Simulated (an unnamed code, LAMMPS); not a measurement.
# Glassy 69SiO2-9K2O-9ZnO-12BaO (mol %) (89 atoms): a short ab initio trajectory, part 2 of 3

How do the atoms of glassy 69SiO2-9K2O-9ZnO-12BaO (mol %) (89 atoms) move, and what local order do they keep?

unnamed code; Kohn-Sham DFT, revPBE, PAW (set soft_2), plane waves.

The cell: 22 Si, 6 K, 3 Zn, 4 Ba and 54 O. The quench rate of 10 K/ps is orders of magnitude faster than experiment. The network of bonds at the start is that of the classical potential that made the cell. Only the Γ point is sampled, in a cell whose shortest periodic width is 11 Å. The levels lack spin–orbit coupling.

So far. Step 3 (Dynamics started at 300 K): Mean square displacement from the first frame to the last: Si 0.063 Å², K 0.15 Å², Zn 0.066 Å², Ba 0.14 Å², O 0.13 Å².

### 3. Dynamics started at 300 K (continued)

The mean square displacement by time lag:

```csv
time lag (fs),Ba (Å²),K (Å²),O (Å²),Si (Å²),Zn (Å²)
1.0,8.7e-6,2.0e-5,6.0e-5,3.6e-5,8.2e-6
9.0,7.0e-4,0.00156,0.00443,0.00261,6.4e-4
13.0,0.00145,0.00320,0.00839,0.00484,0.00131
21.0,0.00373,0.00804,0.0169,0.00921,0.00322
29.0,0.00694,0.0146,0.0245,0.0122,0.00575
38.0,0.0115,0.0237,0.0325,0.0145,0.00913
42.0,0.0139,0.0282,0.0360,0.0155,0.0108
50.0,0.0190,0.0377,0.0422,0.0179,0.0143
58.0,0.0248,0.0477,0.0471,0.0206,0.0183
62.0,0.0278,0.0528,0.0494,0.0221,0.0205
71.0,0.0349,0.0643,0.0550,0.0254,0.0256
79.0,0.0417,0.0742,0.0604,0.0282,0.0303
87.0,0.0491,0.0835,0.0653,0.0305,0.0351
91.0,0.0529,0.0879,0.0676,0.0316,0.0375
100.0,0.0618,0.0972,0.0729,0.0339,0.0431
```

Over the second half of 199 fs the temperature averages 352 K with swings of 23 K r.m.s. From first frame to last K has the largest mean square displacement, 0.15 Å² at the end; the farthest move is 0.88 Å. The mean temperature of 352 K lies well off the 300 K of the input, so the thermostat hasn't yet brought the run to equilibrium. The run spans 0.20 ps, too short for its means to be equilibrium values.

### 4. Distances and neighbours late in the run

The g(r) is a mean over the second half; what follows it is taken at the last frame.

Density 2.97 g/cm³, 15.47 Å³ an atom.

Mean of 14 frames. g(r), total and by pair (bins of 0.2 Å):

```csv
r (Å),total,O-O,O-Si,O-K,O-Ba,O-Zn,Si-Si
1.50,0.82,0.00,2.73,0.00,0.00,0.00,0.00
1.70,3.65,0.00,12.14,0.00,0.00,0.00,0.00
1.90,0.20,0.00,0.07,0.00,0.00,4.46,0.00
2.10,0.23,0.00,0.00,0.00,0.00,5.62,0.00
2.30,0.03,0.01,0.00,0.11,0.32,0.00,0.00
2.50,0.69,1.39,0.00,1.03,1.64,0.00,0.00
2.70,2.15,4.93,0.01,2.49,2.26,0.03,0.00
2.90,0.80,0.95,0.09,2.51,2.29,0.38,1.11
3.10,0.80,0.57,0.14,0.95,1.20,0.00,5.54
3.30,0.74,0.58,0.43,1.06,1.20,0.72,1.29
3.50,0.86,0.59,1.04,0.72,0.75,0.91,0.03
3.70,1.02,0.66,1.36,0.72,0.52,0.53,0.01
3.90,1.16,0.82,1.61,0.65,0.80,1.00,0.28
4.10,1.11,0.70,1.71,1.08,0.85,0.85,0.37
4.30,1.02,0.69,1.51,1.30,1.08,1.39,0.43
4.50,0.90,0.83,0.73,1.10,1.43,1.97,0.93
4.70,1.04,1.18,0.88,1.00,1.35,1.48,1.12
4.90,1.17,1.47,0.83,1.33,1.23,1.07,1.66
5.10,1.06,1.50,0.64,1.19,0.73,1.08,1.07
5.30,1.02,1.17,0.86,0.94,1.48,0.80,1.33
5.50,0.89,0.84,0.84,0.82,1.32,0.47,1.33
```

Bonds by pair of elements; cutoffs follow the first minimum of g(r), held within bounds set by covalent radii, and pairs that aren't listed don't count as bonded:

```csv
pair A-B,cutoff (Å),bonds,mean length (Å),spread (Å),shortest (Å),B about A,A about B
O-Si,2.16,88,1.65,0.046,1.56,1.63,4
O-K,3.15,33,2.80,0.177,2.47,0.611,5.5
O-Ba,3.29,24,2.80,0.194,2.42,0.444,6
O-Zn,2.48,12,2.02,0.051,1.96,0.222,4
```

The cutoffs for O-K and O-Ba fall short of the minimum of g(r), so counts run low and odd coordinations can be artefacts.

How many atoms have how many bonded neighbours:

```csv
element,mean,2,3,4,5,6,7
Ba,6,0,0,0,1,2,1
K,5.5,0,0,1,1,4,0
O,2.91,17,25,12,0,0,0
Si,4,0,0,22,0,0,0
Zn,4,0,0,3,0,0,0
```

Bond angles, per cent of each kind in bins of 5°:

```csv
angle (°),O-Si-O,O-K-O,O-Ba-O,K-O-Si,Si-O-Si
50–55,0.0,4.0,6.6,0.0,0.0
55–60,0.0,7.9,0.0,0.0,0.0
60–65,0.0,2.6,3.3,0.0,0.0
65–70,0.0,0.0,4.9,0.0,0.0
70–75,0.0,6.6,8.2,0.0,0.0
75–80,0.0,4.0,3.3,0.0,0.0
80–85,0.0,9.2,6.6,4.2,0.0
85–90,0.0,2.6,9.8,6.2,0.0
90–95,0.8,7.9,6.6,10.4,0.0
95–100,3.8,7.9,3.3,20.8,0.0
100–105,20.5,5.3,6.6,6.2,0.0
105–110,33.3,2.6,3.3,12.5,0.0
110–115,19.7,2.6,4.9,2.1,0.0
115–120,18.9,2.6,4.9,18.8,0.0
120–125,3.0,5.3,8.2,6.2,5.9
125–130,0.0,7.9,1.6,6.2,14.7
130–135,0.0,7.9,1.6,2.1,17.6
135–140,0.0,4.0,1.6,4.2,17.6
140–145,0.0,2.6,3.3,0.0,20.6
145–150,0.0,1.3,3.3,0.0,5.9
150–155,0.0,1.3,4.9,0.0,2.9
155–160,0.0,1.3,0.0,0.0,0.0
160–165,0.0,1.3,1.6,0.0,11.8
165–170,0.0,0.0,0.0,0.0,2.9
170–175,0.0,1.3,0.0,0.0,0.0
175–180,0.0,0.0,1.6,0.0,0.0
```

Bond angles (no mean is given where the spread exceeds 20°):

```csv
angle,count,mean (°),spread (°)
O-Si-O,132,109,5.9
O-K-O,76,-,-
O-Ba-O,61,-,-
K-O-Si,48,107,14.3
Si-O-Si,34,140,12
```

Oxygen atoms by the number of network formers (Si, P, Ge, B, Al, As, Ga) bound to them:

```csv
network formers bound to O,O atoms,per cent
0,0,0
1,20,37
2,34,63
```

Network units: each former by its oxygen neighbours and how many of them bridge to another former:

```csv
former,O neighbours,bridging O,atoms
Si,4,2,5
Si,4,3,10
Si,4,4,7
```

Bond length by coordination (bonds to H left out):

```csv
element,coordination,atoms,mean bond length (Å)
Ba,5,1,2.79
Ba,6,2,2.80
Ba,7,1,2.8
K,4,1,2.66
K,5,1,2.83
K,6,4,2.81
O,2,17,1.69
O,3,25,2.12
O,4,12,2.35
```

Rings of the network by King's shortest-path rule, up to 12 atoms, one path for each pair of neighbours; H, halogens, alkali and alkaline-earth atoms are left out, and the last column divides by all other atoms, bonded or not:

```csv
ring size (atoms),rings,per network atom
6,2,0.025
8,4,0.051
10,7,0.089
12,13,0.165
```

The O-Si-O angle averages 109° with a spread of 6°. Counting bonds to Si alone, not to Zn, 63 % of the oxygens join two of these atoms and 37 % one. The commonest Si unit has 4 oxygens, 3 of them shared with other formers (10 of 22 atoms). Rings of 12 atoms are the most common (50 % of those counted); sizes run from 6 to 12, where the search stops.

### 5. Single point at the last frame

The last frame is solved again with fuller output, to read the electronic structure of a thermally displaced geometry.

Input file input.yaml:

```yaml
crystal:
  lattice:
    - [11.12561, 0.0, 0.0]
    - [0.0, 11.12561, 0.0]
    - [0.0, 0.0, 11.12561]
  atoms:
    - { symbol: Si, position: [0.80719, 0.17937, 0.48994] }
    - { symbol: Si, position: [0.64379, 0.93226, 0.22357] }
    - { symbol: Si, position: [0.56687, 0.60974, 0.50151] }
    - { symbol: Si, position: [0.3857, 0.38008, 0.09033] }
    - { symbol: Si, position: [0.82081, 0.34441, 0.72942] }
    - { symbol: Si, position: [0.54664, 0.04861, 0.46405] }
    - { symbol: Si, position: [0.88365, 0.80977, 0.18564] }
    - { symbol: Si, position: [0.55477, 0.84956, 0.65401] }
    - { symbol: Si, position: [0.97363, 0.59447, 0.66751] }
    - { symbol: Si, position: [0.20098, 0.20782, 0.95289] }
    - { symbol: Si, position: [0.28462, 0.61747, 0.45528] }
    - { symbol: Si, position: [0.21964, 0.38931, 0.31967] }
    - { symbol: Si, position: [0.13162, 0.81723, 0.29928] }
    - { symbol: Si, position: [0.30019, 0.16868, 0.48032] }
    - { symbol: Si, position: [0.71741, 0.93347, 0.84911] }
    - { symbol: Si, position: [0.41526, 0.59484, 0.91937] }
    - { symbol: Si, position: [0.3363, 0.30685, 0.71518] }
    - { symbol: Si, position: [0.49932, 0.84565, 0.00712] }
    - { symbol: Si, position: [0.94648, 0.3148, 0.97952] }
    - { symbol: Si, position: [0.23667, 0.57469, 0.72013] }
    - { symbol: Si, position: [0.97762, 0.8242, 0.79543] }
    - { symbol: Si, position: [0.56426, 0.44457, 0.74104] }
    - { symbol: K, position: [0.32089, 0.017, 0.18929] }
    - { symbol: K, position: [0.52082, 0.16722, 0.91927] }
    - { symbol: K, position: [0.51638, 0.60809, 0.21905] }
    - { symbol: K, position: [0.81966, 0.84365, 0.49956] }
    - { symbol: K, position: [0.69019, 0.28631, 0.20457] }
    - { symbol: K, position: [0.99585, 0.13869, 0.27646] }
    - { symbol: Zn, position: [0.81399, 0.06249, 0.04478] }
    - { symbol: Zn, position: [0.06157, 0.99723, 0.53358] }
    - { symbol: Zn, position: [0.09171, 0.921, 0.04048] }
    - { symbol: Ba, position: [0.26838, 0.94809, 0.76242] }
    - { symbol: Ba, position: [0.90025, 0.49025, 0.38365] }
    - { symbol: Ba, position: [0.76245, 0.60677, 0.93702] }
    - { symbol: Ba, position: [0.09062, 0.59824, 0.05469] }
    - { symbol: O, position: [0.89087, 0.2863, 0.8446] }
    - { symbol: O, position: [0.75173, 0.83033, 0.24938] }
    - { symbol: O, position: [0.26212, 0.64987, 0.59776] }
    - { symbol: O, position: [0.53578, 0.85845, 0.155] }
    - { symbol: O, position: [0.83674, 0.25925, 0.3742] }
    - { symbol: O, position: [0.57637, 0.95091, 0.35698] }
    - { symbol: O, position: [0.52672, 0.38289, 0.06788] }
    - { symbol: O, position: [0.54612, 0.5049, 0.60804] }
    - { symbol: O, position: [0.13233, 0.94407, 0.36935] }
    - { symbol: O, position: [0.1599, 0.07095, 0.96108] }
    - { symbol: O, position: [0.90876, 0.69782, 0.74807] }
    - { symbol: O, position: [0.42965, 0.63929, 0.4296] }
    - { symbol: O, position: [0.10326, 0.43861, 0.2511] }
    - { symbol: O, position: [0.249, 0.47129, 0.44274] }
    - { symbol: O, position: [0.93403, 0.93974, 0.134] }
    - { symbol: O, position: [0.09298, 0.58736, 0.75597] }
    - { symbol: O, position: [0.6973, 0.39724, 0.79061] }
    - { symbol: O, position: [0.63591, 0.83726, 0.93377] }
    - { symbol: O, position: [0.67195, 0.05171, 0.15047] }
    - { symbol: O, position: [0.52976, 0.54272, 0.84812] }
    - { symbol: O, position: [0.18566, 0.82772, 0.15935] }
    - { symbol: O, position: [0.99902, 0.6192, 0.53069] }
    - { symbol: O, position: [0.71762, 0.06896, 0.88856] }
    - { symbol: O, position: [0.89503, 0.21724, 0.06741] }
    - { symbol: O, position: [0.03763, 0.89138, 0.68078] }
    - { symbol: O, position: [0.27839, 0.21188, 0.81368] }
    - { symbol: O, position: [0.29955, 0.25475, 0.0569] }
    - { symbol: O, position: [0.33879, 0.40996, 0.23616] }
    - { symbol: O, position: [0.08188, 0.81112, 0.90073] }
    - { symbol: O, position: [0.45988, 0.70396, 0.0055] }
    - { symbol: O, position: [0.68749, 0.90216, 0.70672] }
    - { symbol: O, position: [0.85773, 0.88869, 0.85919] }
    - { symbol: O, position: [0.45948, 0.81494, 0.75232] }
    - { symbol: O, position: [0.48106, 0.32189, 0.74881] }
    - { symbol: O, position: [0.30652, 0.64387, 0.8323] }
    - { symbol: O, position: [0.34759, 0.26984, 0.57809] }
    - { symbol: O, position: [0.42641, 0.12476, 0.41305] }
    - { symbol: O, position: [0.66435, 0.12503, 0.48819] }
    - { symbol: O, position: [0.4008, 0.94597, 0.96398] }
    - { symbol: O, position: [0.66212, 0.57343, 0.40241] }
    - { symbol: O, position: [0.21002, 0.70052, 0.36003] }
    - { symbol: O, position: [0.22015, 0.24421, 0.36975] }
    - { symbol: O, position: [0.80628, 0.25375, 0.62134] }
    - { symbol: O, position: [0.3385, 0.49802, 0.00656] }
    - { symbol: O, position: [0.60141, 0.73877, 0.56367] }
    - { symbol: O, position: [0.09855, 0.30983, 0.96959] }
    - { symbol: O, position: [0.98031, 0.76846, 0.29471] }
    - { symbol: O, position: [0.91331, 0.44519, 0.02525] }
    - { symbol: O, position: [0.88413, 0.69788, 0.09207] }
    - { symbol: O, position: [0.26798, 0.42898, 0.71273] }
    - { symbol: O, position: [0.90167, 0.06604, 0.48728] }
    - { symbol: O, position: [0.50542, 0.9634, 0.57446] }
    - { symbol: O, position: [0.88989, 0.47091, 0.67588] }
    - { symbol: O, position: [0.22905, 0.06199, 0.55441] }
kpoints:
  mp_grid: { grid: [1, 1, 1] }
hamiltonian:
  xc: revpbe
scf:
  occupations: { method: fermi_dirac, width: 0.05 }
output:
  forces: true
  stress: true
  populations: true
  dos:
    method: { smearing: { sigma: 0.15 } }
    de: 0.1
    projected: { site_lists: { Ba: [Ba], K: [K], O: [O], Si: [Si], Zn: [Zn] } }
  eigenvalues: true
  write_density: true
  write_potential: true
  volumetric_format: npy
```

Run with:

```
$ dft run input.yaml --threads 4 --pin off --max-ram 8192MiB --backend cpu --events-out ev --progress --plain --runs-dir out
```

Numbers of over 12 decimals in the logs are rounded to 6 here.

What it wrote:

```text
[...]
Crystal: 89 atoms, lattice volume = 1377.119 Å³
Basis set: ecut = 420 eV, 26961 PW (Γ), exchange–correlation on 150×150×150 points (8 copies of the dense FFT grid, shifted against one another)
Bands: 360, of which v1, the nominal top of the filled ones, is band 271 counted from 1 (270 counted from 0)
Symmetry: 1 space group operations
[...]
k-points: 1
[...]
SCF iter   1: F=—  HF=-87882.303946 eV  |F-HF|=—  |Δ(HF+E_count)|=         —  Δρ=3.41e-3  dr2=1.62e-1  ethr=1.77e-3  ⟨swp⟩=6.0  Hψ=1662  notcnv=0  defer=74
[...]
SCF iter  10: F=-87882.297330 eV  HF=-87882.297330 eV  |F-HF|=2.13e-8  |Δ(HF+E_count)|=   2.16e-8  Δρ=1.00e-6  dr2=1.61e-8  ethr=1.85e-11  ⟨swp⟩=21.0  Hψ=3715  notcnv=0
SCF 1 converged in 10 iterations: F = -87882.297330 eV  dr2 = 1.61e-8
[...]
SCF converged after 10 iterations
Free energy (F): -87882.297330 eV
[...]
Internal energy: -87882.297330 eV  (E = F + TS)
E sigma→0 (E₀):  -87882.297330 eV
Fermi energy:    5.843590 eV
[...]
--- Forces (eV/Å), atoms counted from 1 ---
  atom   1  Si     0.13682581    -1.21788545     0.17523926
  atom   2  Si    -1.10728243    -0.53019750     1.20083262
  atom   3  Si    -1.07864243     0.58511067    -0.78627795
  atom   4  Si    -1.28863269    -0.14862744     1.15708782
  atom   5  Si     2.26745807     1.09041199     0.77768777
  atom   6  Si    -0.89923363    -0.94940061    -1.42635189
  atom   7  Si     1.33591030    -0.14360219    -0.01267844
  atom   8  Si     0.65865616    -0.44220144     0.58839080
  atom   9  Si     0.43266067    -0.94700334    -0.41220758
  atom  10  Si     0.70632337     0.29593832    -0.49663032
  atom  11  Si    -0.12407069    -0.92223585    -0.34257793
  atom  12  Si    -0.15956217     0.25573924     0.78209118
  atom  13  Si    -0.80356602    -0.51766590     0.00729555
  atom  14  Si    -1.01074412     0.14522239    -0.13444805
[...]
atom  88  O     -0.60134205    -1.05427837     0.64888980
  atom  89  O      0.23504248     1.44017798    -0.48144231
  max |Σ_I F_I| component: 3.14e-5 eV/Å
--- Stress (GPa, compression-positive) ---
        0.857577      -0.302027       0.566199
       -0.302026       1.062518       1.907941
        0.566200       1.907942       1.241461
  P = ⅓ Tr σ = 1.0539 GPa (10.539 kbar)
--- Band table (eV) ---
[...]
--- Löwdin populations: 89 sites ---
  site symbol       q [e]
     0     Si      2.3390
     1     Si      2.3238
     2     Si      2.3145
[...]
88      O      6.9902
  spilling = 0.012164 (of n_electrons = 542.000000)
```

The job ended after 21 s (4 threads of Arm Neoverse V2, shared host; peak memory 1.8 GiB).

The run gave:

| Property | Result |
| --- | --- |
| free energy | -87882.2973 eV |
| free energy per atom | -987.4415 eV/atom |
| SCF cycles | 10 |
| pressure | 1.054 GPa |
| r.m.s. force component | 0.7347 eV/Å |
| longest force | 3.643 eV/Å |
| Fermi energy | 5.844 eV |
| gap (highest filled to lowest empty level) | 3.614 eV |
| spilling of the projection | 0.01216 |

Length of the force by element:

```csv
element,coordination,atoms,mean length of the force (eV/Å),spread,least,most
Ba,all,4,0.516,0.225,0.176,0.739
K,all,6,0.392,0.190,0.141,0.701
O,all,54,1.14,0.636,0.242,3.64
Si,all,22,1.40,0.524,0.804,2.63
Zn,all,3,0.453,0.123,0.306,0.607
```

Löwdin charges by element (they lack the spilled electrons, 0.074 e an atom on average):

```csv
element,coordination,atoms,mean charge (e),spread,least,most
Ba,all,4,1.86,0.0175,1.84,1.88
K,all,6,0.855,0.0129,0.835,0.875
O,all,54,-0.881,0.0898,-1.06,-0.773
Si,all,22,1.69,0.0514,1.60,1.77
Zn,all,3,1.49,0.0031,1.49,1.50
```

(Continued in part 3 of 3.)

[Logs are printed without paths, hosts, clocks, repeated set-up lines and the standing remarks that a program may print on its own settings, such as how far it seeks lower states.]

[Hosts, paths, dates, database ids (printed as entryN), source tags and the programs' standing remarks are cut or masked in the printed files.]
